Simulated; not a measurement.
# From PBE to G0W0: Si2WN4 (MoSi2N4-type monolayer), part 2 of 2

Wanted: the gap of Si2WN4 (MoSi2N4-type monolayer) with a many-body correction, and the time that it takes.

PBE, then G0W0 on it, plane waves, PAW. Known limits of the many-body steps: finite bands, screening cutoff and k mesh; no spin-orbit coupling in G0W0; screening cutoff under 40 eV in some runs; crude mesh.

So far. Step 2 (Relaxing the structure): The program's warnings for this run: band table not solved further. Step 3 (Bands along the symmetry lines): Over mesh and path the gap is 2.049 eV, from k = Γ to k = (0.333, 0.333, 0.000). The least direct gap found is 2.352 eV, at k = (0.333, 0.333, 0.000). The program's warnings for this run: xc potential rough in thin density.

In doubt: masses and optical values from hybrid runs of this build are listed as unsure (in some of the runs), which bears on the screening that GW takes from such a start.

### Step 4. One-shot GW

G0W0 replaces the xc potential by a self-energy built once from the orbitals of the start. Levels are corrected in the window of bands that the input names, at points of the mesh.

This step: G0W0 on PBE, plane waves, PAW; PAW set soft_1.

Contents of input.yaml:

```yaml
crystal:
  lattice:
    - [2.9139583244, 0.0, 0.0]
    - [-1.4569791622, 2.5235619345, 0.0]
    - [0.0, 0.0, 37.2]
  atoms:
    - { symbol: W, position: [0.0, 0.0, 0.5] }
    - { symbol: "N", position: [0.3333333333, 0.6666666667, 0.5337160717] }
    - { symbol: "N", position: [0.3333333333, 0.6666666667, 0.4662839283] }
    - { symbol: Si, position: [0.3333333333, 0.6666666667, 0.5806952339] }
    - { symbol: Si, position: [0.3333333333, 0.6666666667, 0.4193047661] }
    - { symbol: "N", position: [0.6666666667, 0.3333333333, 0.5942480184] }
    - { symbol: "N", position: [0.6666666667, 0.3333333333, 0.4057519816] }
  periodic: [true, true, false]
kpoints:
  mp_grid: { grid: [9, 9, 1] }
hamiltonian:
  xc: pbe
  pseudopotentials: { kind: paw, paw: { folder: soft_1 } }
scf:
  occupations: { method: fixed }
  convergence: { dr2_threshold: 1.0e-10 }
gw:
  n_empty_bands: 403
  ecut_chi: 75.0
  qp_bands: [v2, c2]
  qp_kpoints: band_edges
  screening: { model: contour_deformation }
```

The run is started by

```bash
$ dft run input.yaml --threads 3 --pin off --max-ram 92160MiB --backend cuda --events-out ev --progress --plain --runs-dir out --devices 1 --max-vram 13GiB
```

Numbers of over 12 decimals in the logs are rounded to 6 here.

The log of the run:

```text
GPUs: using 1 of 1 available (devices: 1).
[...]
GPU FFT provider: cuFFT
GPU libraries: cuBLAS 13.8.2, cuFFT 12.4.0, cuSOLVER 12.3.4
Crystal: 7 atoms, lattice volume = 273.552 Å³
Basis set: ecut = 420 eV, 5309 PW (Γ)
Bands: 28, of which v1, the nominal top of the filled ones, is band 21 counted from 1 (20 counted from 0)
Symmetry: 12 space group operations
[...]
k-points: 12 of 81 (time reversal used)
[...]
GPU buffer pool allocated for 100000 grid points (all kernels)
[...]
SCF iter   1: F=—  HF=-13207.503823 eV  |F-HF|=—  |Δ(HF+E_count)|=         —  Δρ=9.33e-2  dr2=2.64e1  ethr=3.10e-3  ⟨swp⟩=8.0  Hψ=2277  notcnv=0  defer=57
[...]
SCF iter  13: F=-13200.050639 eV  HF=-13200.050639 eV  |F-HF|=9.46e-11  |Δ(HF+E_count)|=  2.31e-10  Δρ=1.19e-7  dr2=3.62e-11  ethr=1.00e-12  ⟨swp⟩=23.4  Hψ=2523  notcnv=0
SCF 1 converged in 13 iterations: F = -13200.050639 eV  dr2 = 3.62e-11
[...]
the band table was solved once the SCF had ended and its energy, with any forces and stress, was formed, with the checks that follow a solve (2461 applications of the Hamiltonian). They found nothing against the state; the energy, forces and stress were not computed again (output.eigenvalues in the input reference)
[...]
NSCF: frozen V_eff on 12 k-points
G₀W₀ screening: q 1/12
[... further progress lines ...]
[...]
SCF converged after 13 iterations
Free energy (F): -13200.050639 eV
[...]
Internal energy: -13200.050639 eV  (E = F + TS)
E sigma→0 (E₀):  -13200.050639 eV
Fermi energy:    -5.113509 eV
[...]
--- Band table (eV; the first three rows and the last of 12) ---
  k-point 0: bands = [... 17 lower, -7.8827, -7.8827, -7.7439, -5.1135, -2.2234, -2.2234, -1.5601 (-1.5601°), -1.5469 (-1.5469°), ... 3 higher]
  k-point 1: bands = [... 17 lower, -8.1521, -8.1181, -7.5679, -5.3798, -2.4401, -2.2166, -1.7345, -1.2030 (-1.2030°), ... 3 higher]
  k-point 2: bands = [... 17 lower, -8.6336, -8.5108, -7.6584, -6.1476, -2.2533, -2.1162, -1.5333, -0.4653 (-0.4653°), ... 3 higher]
  k-point 11: bands = [... 17 lower, -8.5115, -7.9058, -7.6157, -5.4170, -3.0646, -0.4998, -0.0415, 0.2028, ... 3 higher]
  ° read free of the cell's end (the report's vacuum.weakly_bound_levels)
--- G₀W₀: contour deformation, 6 samples at zero and on the imaginary axis and 2 off it, 81 q-points, 403 empty bands' worth ---
  eigenvalues of the whole cell's RPA ε∞ on this k-mesh (on a slab, of 1 + 4πα/V) = 1.2057, 2.9553, 2.9553; static W/v taken at q = 0 is 0.518167
  gw.qp_kpoints: band_edges: 7 of 12 stored k-points solved, in 1 pass; an edge of the gap read off the rows below is read off those points alone
    valence top: of the k-points left out ik 5 came nearest to being solved in a further pass, in band 21 (counted from 1, as in the quasiparticle table): it holds the edge there only if its correction is more favourable than any solved in that band by at least 0.777 eV; those differ by 0.225 eV
    conduction bottom: of the k-points left out ik 5 came nearest to being solved in a further pass, in band 22 (counted from 1, as in the quasiparticle table): it holds the edge there only if its correction is more favourable than any solved in that band by at least 0.666 eV; those differ by 0.193 eV
    ik  band        ε_KS         Σx   Σc(E_QP)       V_xc       Z   E_QP_lin       E_QP  E_QP is
     0    20     -7.7439   -21.1156     3.4303   -17.1828  0.7651    -8.2510    -8.2464  root
     0    21     -5.1135   -20.5245     1.0105   -19.3997  0.7746    -5.2279    -5.2277  root
     0    22     -2.2234   -15.1897    -3.7248   -19.8887  0.7676    -1.2316    -1.2492  root
     0    23     -2.2234   -15.1897    -3.7248   -19.8887  0.7676    -1.2316    -1.2492  root
     1    20     -7.5679   -21.6482     3.4142   -17.8404  0.7649    -7.9641    -7.9615  root
     1    21     -5.3798   -20.6889     1.2395   -19.3006  0.7719    -5.5288    -5.5285  root
     1    22     -2.4401   -13.9830    -3.7172   -18.6314  0.7785    -1.4942    -1.5091  root
     1    23     -2.2166   -15.3117    -3.7684   -20.0420  0.7680    -1.2376    -1.2548  root
     2    20     -7.6584   -21.4296     3.4526   -17.5028  0.7629    -8.1365    -8.1326  root
     2    21     -6.1476   -20.2922     1.5014   -18.5605  0.7668    -6.3787    -6.3779  root
     2    22     -2.2533   -14.2265    -3.7977   -18.9380  0.7762    -1.3243    -1.3395  root
     2    23     -2.1162   -15.6430    -3.9543   -20.5282  0.7684    -1.1690    -1.1854  root
     3    20     -7.5471   -21.3467     3.4750   -17.3251  0.7627    -8.0990    -8.0936  root
     3    21     -6.5163   -20.0014     1.7066   -17.9913  0.7664    -6.8214    -6.8198  root
     3    22     -2.0802    -9.1436    -4.2355   -14.2888  0.7986    -1.1566    -1.1706  root
     3    23     -2.0494   -12.3532    -4.0983   -17.3561  0.7822    -1.1296    -1.1449  root
     4    20     -7.3480   -21.4840     3.5194   -17.3939  0.7633    -7.9246    -7.9188  root
     4    21     -6.3987   -19.9577     1.7258   -17.9189  0.7709    -6.7133    -6.7117  root
     4    22     -2.7933    -8.3048    -4.1000   -13.2393  0.8058    -1.9481    -1.9589  root
     4    23     -2.3179    -8.2680    -4.1941   -13.3759  0.8026    -1.3906    -1.4042  root
    10    20     -7.6691   -21.5159     3.6018   -17.2790  0.7598    -8.3117    -8.3041  root
    10    21     -5.8384   -20.6820     1.3797   -19.1515  0.7715    -5.9894    -5.9891  root
    10    22     -2.4526   -16.9340    -3.5916   -21.3647  0.7689    -1.6012    -1.6135  root
    10    23     -0.8020    -9.6735    -4.5845   -15.2224  0.7819     0.1831     0.1624  root
    11    20     -7.6157   -21.1361     3.3528   -17.1059  0.7623    -8.3019    -8.2931  root
    11    21     -5.4170   -20.6476     1.0393   -19.5197  0.7751    -5.5056    -5.5055  root
    11    22     -3.0646   -16.7696    -3.2267   -20.7772  0.7754    -2.2749    -2.2837  root
    11    23     -0.4998   -15.2362    -4.8916   -21.0489  0.7517     0.4466     0.4213  root
```

Run time: 44 s. Hardware: 1 × NVIDIA H100 80GB HBM3 (shared by 6 runs) with 3 threads of AMD EPYC 7R13 (Zen 3), shared host; peak memory 1.9 GiB.

Numbers from this step:

| Quantity | Value |
| --- | --- |
| bands summed | 424 |
| plane waves in the screening matrix | 389 |
| q-points in the mesh | 81 |
| G0W0 gap over the corrected points | 2.944 eV |
| k of the valence top | 0, 0, 0 |
| k of the conduction bottom | 0.3333, 0.3333, 0 |
| starting gap on the mesh | 2.049 eV |
| Z at the valence top | 0.7746 |
| Z at the conduction bottom | 0.7754 |
| least direct G0W0 gap over the corrected points | 3.222 eV |

Over 7 of 12 irreducible mesh points the G0W0 gap is 2.944 eV, from k = Γ to k = (0.333, 0.333, 0.000). The PBE gap of this run on the mesh is 2.049 eV. The two states that bound the G0W0 gap lie that far apart at the start, so the correction of the gap is 2.944 − 2.049 = +0.895 eV.

Labels follow the order of the start: v1 is the top filled band, c1 the lowest empty one; levels that stay degenerate share a row, the window can cut a multiplet, doubted levels are not marked in this list, bands outside the window were not corrected, and the list may be a part of the corrected levels. The levels before and after the correction (eV, zero at the valence-band top of each column):

```csv
,conduction bottom,valence top
Kohn-Sham,2.05,0.00
G0W0,2.94,0.00
```

|  | level | occupation | energy (eV) |
| --- | --- | --- | --- |
| Kohn-Sham | Γ v2 | 2 | -2.630 |
| Kohn-Sham | Γ v1 | 2 | 0.000 |
| Kohn-Sham | Γ c1-c2 | 0 | 2.890 |
| Kohn-Sham | (0.333 0.333 0) v2 | 2 | -2.502 |
| Kohn-Sham | (0.333 0.333 0) v1 | 2 | -0.303 |
| Kohn-Sham | (0.333 0.333 0) c1 | 0 | 2.049 |
| Kohn-Sham | (0.333 0.333 0) c2 | 0 | 4.614 |
| G0W0 | Γ v2 | 2 | -3.019 |
| G0W0 | Γ v1 | 2 | 0.000 |
| G0W0 | Γ c1-c2 | 0 | 3.978 |
| G0W0 | (0.333 0.333 0) v2 | 2 | -3.065 |
| G0W0 | (0.333 0.333 0) v1 | 2 | -0.278 |
| G0W0 | (0.333 0.333 0) c1 | 0 | 2.944 |
| G0W0 | (0.333 0.333 0) c2 | 0 | 5.649 |

The parts of the quasiparticle energy for the two states that bound the G0W0 gap, in eV on the run's own scale (QP = start + Σx + Σc − Vxc, with Σc at the quasiparticle energy):

```csv
edge,k,band,start,Σx,Σc,Vxc,Z,QP
valence top,Γ,21,−5.114,−20.524,1.010,−19.400,0.775,−5.228
conduction bottom,"(0.333, 0.333, 0.000)",22,−3.065,−16.770,−3.227,−20.777,0.775,−2.284
```

### Step 5. Spin-orbit coupling in PBE

This run has two-component orbitals with spin-orbit coupling.

This step: DFT, PBE with spin-orbit coupling, plane waves, PAW; PAW set soft_1.

Edit input.yaml of step 4 so:

```diff
@@ -16,13 +16,21 @@
   mp_grid: { grid: [9, 9, 1] }
+  band_path:
+    path:
+      - [0, 0, 0]
+      - [0.5, 0, 0]
+      - [0.3333333333333, 0.3333333333333, 0]
+      - [0, 0, 0]
+    npoints: 10
 hamiltonian:
   xc: pbe
-  pseudopotentials: { kind: paw, paw: { folder: soft_1 } }
+  pseudopotentials: { kind: paw_fr, paw: { folder: soft_1 } }
 scf:
   occupations: { method: fixed }
-  convergence: { dr2_threshold: 1.0e-10 }
-gw:
-  n_empty_bands: 403
-  ecut_chi: 75.0
-  qp_bands: [v2, c2]
-  qp_kpoints: band_edges
-  screening: { model: contour_deformation }
+  n_extra_bands: 12
+magnetization:
+  noncollinear: true
+  spin_orbit: true
+output:
+  eigenvalues: true
+  forces: true
+  stress: true
```

The log of the run:

```text
[...]
GPUs: using 1 of 1 available (devices: 1).
[...]
non-collinear run that drives no moment, with spin-orbit: no starting moment large enough to seed its density (crystal.atoms[].spin), no starting occupations that ask for one, no magnetisation constraint and no magnetic field, so the semilocal B_xc is pinned to zero
[...]
GPU FFT provider: cuFFT
GPU libraries: cuBLAS 13.8.2, cuFFT 12.4.0, cuSOLVER 12.3.4
Crystal: 7 atoms, lattice volume = 273.552 Å³
Basis set: ecut = 420 eV, 5309 PW (Γ), exchange–correlation on 40×40×500 points (8 copies of the dense FFT grid, shifted against one another)
Bands: 54, of which v1, the nominal top of the filled ones, is band 42 counted from 1 (41 counted from 0)
Symmetry: 12 space group operations + 12 with time reversal
[...]
k-points: 12 of 81 (time reversal used)
Projection manifold: j_resolved (fully-relativistic pseudo-atomic orbitals)
[...]
GPU buffer pool allocated for 100000 grid points (all kernels)
[...]
SCF iter   1: F=—  HF=-13232.185834 eV  |F-HF|=—  |Δ(HF+E_count)|=         —  Δρ=9.35e-2  dr2=2.66e1  dr2_m=0.00e0 (ungated)  ethr=3.10e-3  |M|=0.00e0 ∫|m|=0.00e0 μB  |m|>n=0.0e0 m-floor=0.0e0 τ_xc=0.0e0  β_m=0.30  ⟨swp⟩=8.2  Hψ=4640  notcnv=0  defer=90
[...]
spin=Noncollinear: Resta preconditioning applied to the charge; magnetization (m_x, m_y, m_z) channels mix plain (no charge-response kernel on spin).
[...]
site 2: m = (+0.0000, +0.0000, +0.0000) μB, |m| = 0.0000 μB  (R = 0.72 Å)
  site 3: m = (+0.0000, +0.0000, +0.0000) μB, |m| = 0.0000 μB  (R = 0.72 Å)
  site 4: m = (+0.0000, +0.0000, +0.0000) μB, |m| = 0.0000 μB  (R = 0.72 Å)
  site 5: m = (+0.0000, +0.0000, +0.0000) μB, |m| = 0.0000 μB  (R = 0.72 Å)
  site 6: m = (+0.0000, +0.0000, +0.0000) μB, |m| = 0.0000 μB  (R = 0.72 Å)
Free energy (F): -13224.669940 eV
[...]
Internal energy: -13224.669940 eV  (E = F + TS)
E sigma→0 (E₀):  -13224.669940 eV
Fermi energy:    -5.112683 eV
[...]
--- Forces (eV/Å), atoms counted from 1 ---
  atom   1  W      0.00000000     0.00000000     0.00000000
  atom   2  N      0.00000000    -0.00000000    -0.00208209
  atom   3  N      0.00000000    -0.00000000     0.00208209
  atom   4  Si    -0.00000000    -0.00000000    -0.00470526
  atom   5  Si    -0.00000000    -0.00000000     0.00470526
  atom   6  N      0.00000000     0.00000000     0.00342316
  atom   7  N      0.00000000     0.00000000    -0.00342316
  max |Σ_I F_I| component: 2.94e-16 eV/Å
--- 2D stress c σ (N/m, compression-positive) ---
       -0.058276       0.000000       0.000000
       -0.000000      -0.058276       0.000000
        0.000000       0.000000       0.000000
  P = ½ c Tr σ = -0.0583 N/m
--- Band table (eV; the first three rows and the last of 12) ---
  k-point 0: bands = [... 38 lower, -7.7467, -7.7467, -5.1127, -5.1127, -2.4098, -2.4098, -2.0558, -2.0558, ... 8 higher]
  k-point 1: bands = [... 38 lower, -7.5709, -7.5709, -5.3759, -5.3759, -2.5360, -2.5360, -2.1473, -2.1473, ... 8 higher]
  k-point 2: bands = [... 38 lower, -7.6569, -7.6569, -6.1363, -6.1363, -2.3744, -2.3744, -2.0342, -2.0342, ... 8 higher]
  k-point 11: bands = [... 38 lower, -7.6496, -7.5590, -5.6113, -5.2080, -3.0805, -3.0705, -0.8166, -0.2050, ... 8 higher]
  ° read free of the cell's end (the report's vacuum.weakly_bound_levels)
[key lines of the parts left out:]
SCF converged after 10 iterations
Magnetization: |M| = 0.0000 μB,  M = (+0.0000, +0.0000, +0.0000) μB
```

Wall time 6.5 s (1 × NVIDIA H100 80GB HBM3 (shared by 6 runs) with 3 threads); peak memory 1.3 GiB.

Numbers from this step:

```
filled bands                    : 42
gap                             : 2.032 eV
valence top at                  : Γ
conduction bottom at            : K
least direct gap                : 2.127 eV
cell height                     : 37.2 Å
thickness between outer atoms   : 7.012 Å
ionisation potential (top face) : 5.113 eV
electron affinity (top face)    : 3.081 eV
```

Over mesh and path the gap is 2.032 eV, from k = Γ to k = (0.333, 0.333, 0.000). The least direct gap found is 2.127 eV, at k = (0.333, 0.333, 0.000). PBE+SOC against PBE: 2.032 − 2.049 = −0.017 eV, with the same mesh, set of files (read in its fully relativistic form for the spin-orbit run) and cutoff, and both edges at the same k points.

### Step 6. The runs together

Each gap is the least one over the points named; times are wall times on shared hosts, not benchmarks. A G0W0 time includes the run's own self-consistent start. Rows marked * are further runs, not shown as steps, whose inputs differ from the G0W0 step on the same start in the columns given; solver thresholds can differ too.

| level | mesh | files, cutoff | bands summed, screening | points | gap (eV) | valence top | conduction bottom | least direct gap (eV) | time |
| --- | --- | --- | --- | --- | --- | --- | --- | --- | --- |
| PBE | 9×9×1 | soft_1 PAW, 420 eV | - | mesh and path | 2.049 | Γ | (0.333, 0.333, 0.000) | 2.352 | 7.8 s |
| PBE+SOC | 9×9×1 | soft_1 PAW, 420 eV | - | mesh and path | 2.032 | Γ | (0.333, 0.333, 0.000) | 2.127 | 6.5 s |
| G0W0@PBE* | 9×9×1 | soft_1 PAW, 420 eV | 87, 22.5 eV | 7 of 12 irreducible mesh points | 3.055 | Γ | (0.333, 0.333, 0.000) | 3.284 | 12 s |
| G0W0@PBE* | 9×9×1 | soft_1 PAW, 420 eV | 208, 45 eV | 7 of 12 irreducible mesh points | 2.977 | Γ | (0.333, 0.333, 0.000) | 3.223 | 27 s |
| G0W0@PBE | 9×9×1 | soft_1 PAW, 420 eV | 424, 75 eV | 7 of 12 irreducible mesh points | 2.944 | Γ | (0.333, 0.333, 0.000) | 3.222 | 44 s |
| G0W0@PBE* | 9×9×1 | soft_1 PAW, 420 eV | 762, 112.5 eV | 7 of 12 irreducible mesh points | 2.960 | Γ | (0.333, 0.333, 0.000) | 3.252 | 2.3 min |
| G0W0@PBE* | 12×12×1 | soft_1 PAW, 420 eV | 208, 45 eV | 11 of 19 irreducible mesh points | 2.977 | Γ | (0.333, 0.333, 0.000) | 3.219 | 60 s |
| G0W0@PBE* | 3×3×1 | soft_1 PAW, 420 eV | 208, 45 eV | all 3 irreducible mesh points | 2.638 | Γ | (0.333, 0.333, 0.000) | 2.948 | 7.1 s |
| G0W0@PBE* | 6×6×1 | soft_1 PAW, 420 eV | 208, 45 eV | 6 of 7 irreducible mesh points | 2.958 | Γ | (0.333, 0.333, 0.000) | 3.217 | 12 s |

### Step 7. What came out

| Property | Result |
| --- | --- |
| PBE gap over mesh and path | 2.049 eV, from k = Γ to k = (0.333, 0.333, 0.000) |
| G0W0@PBE gap over 7 of 12 irreducible mesh points | 2.944 eV, from k = Γ to k = (0.333, 0.333, 0.000) |
| PBE+SOC gap over mesh and path | 2.032 eV |
| GW settings | 9×9×1 mesh, 403 empty bands, screening to 75 eV, PAW set soft_1 files |
| known limits | finite bands, screening cutoff and k mesh; no spin-orbit coupling in G0W0; screening cutoff under 40 eV in some runs; crude mesh |

Over 7 of 12 irreducible mesh points the G0W0 gap is 2.944 eV, from k = Γ to k = (0.333, 0.333, 0.000). The PBE gap of this run on the mesh is 2.049 eV. The two states that bound the G0W0 gap lie that far apart at the start, so the correction of the gap is 2.944 − 2.049 = +0.895 eV. The valence state moves by −5.228 − (−5.114) = −0.114 eV and the conduction state by −2.284 − (−3.065) = +0.781 eV, on the run's own scale; with 87 bands the edge states move by +0.488 and +1.494 eV, so the split between the edges depends on the bands and cutoff. Both edges that PBE shows over mesh and path lie at k points where levels were corrected. Levels at other points were not corrected, so a lower G0W0 gap elsewhere in the zone is not ruled out. From 87 bands and 22.5 eV to 762 bands and 112.5 eV the gap moves by 2.960 − 3.055 = −0.095 eV (rung by rung 3.055, 2.977, 2.944, 2.960 eV); bands and screening cutoff rise together, so their parts are not told apart. The gap turns back along the series (3.055, 2.977, 2.944, 2.960 eV), so no line is drawn and the limit is not known. With the 12×12×1 mesh in place of the 9×9×1 mesh and all else as in the G0W0@PBE row with 208 bands, the gap differs by 2.977 − 2.977 = +0.000 eV, and that of the start by 2.049 − 2.049 = +0.000 eV. With the 3×3×1 mesh in place of the 9×9×1 mesh and all else as in the G0W0@PBE row with 208 bands, the gap differs by 2.638 − 2.977 = −0.339 eV, and that of the start by 2.037 − 2.049 = −0.012 eV. With the 6×6×1 mesh in place of the 9×9×1 mesh and all else as in the G0W0@PBE row with 208 bands, the gap differs by 2.958 − 2.977 = −0.019 eV, and that of the start by 2.049 − 2.049 = +0.000 eV. G0W0 on other starts in this series, not shown as steps and not all at these settings: 3.213 eV on HSE06 (9×9×1, soft_1 PAW, 208 bands, 45 eV). PBE+SOC against PBE: 2.032 − 2.049 = −0.017 eV, with the same mesh, set of files (read in its fully relativistic form for the spin-orbit run) and cutoff, and both edges at the same k points. What spin-orbit coupling does to the G0W0 levels was not computed, so no sum with the G0W0 gap is formed. The G0W0 runs are scalar-relativistic. G0W0 is shown with one set of atomic data (soft_1 PAW), so the error from the files is not known here. A screening cutoff under 40 eV is crude: G0W0@PBE with 87 bands at 22.5 eV. The 3×3×1 mesh is crude for this cell: the images of its supercell lie only 9 Å apart.

[Paths, hosts, dates, memory and timing lines, banners, echoed tables and standing remarks are left out of the program output.]

[Logs are printed without paths, hosts, clocks, repeated set-up lines and the standing remarks that a program may print on its own settings, such as how far it seeks lower states.]

[Runs of the session that timed out or met a known fault of the program may be left out.]

[Cells called generated may have been cut or substituted from an entry of the Crystallography Open Database or the Materials Project.]

[Hosts, paths, dates, database ids (printed as entryN), source tags and the programs' standing remarks are cut or masked in the printed files.]
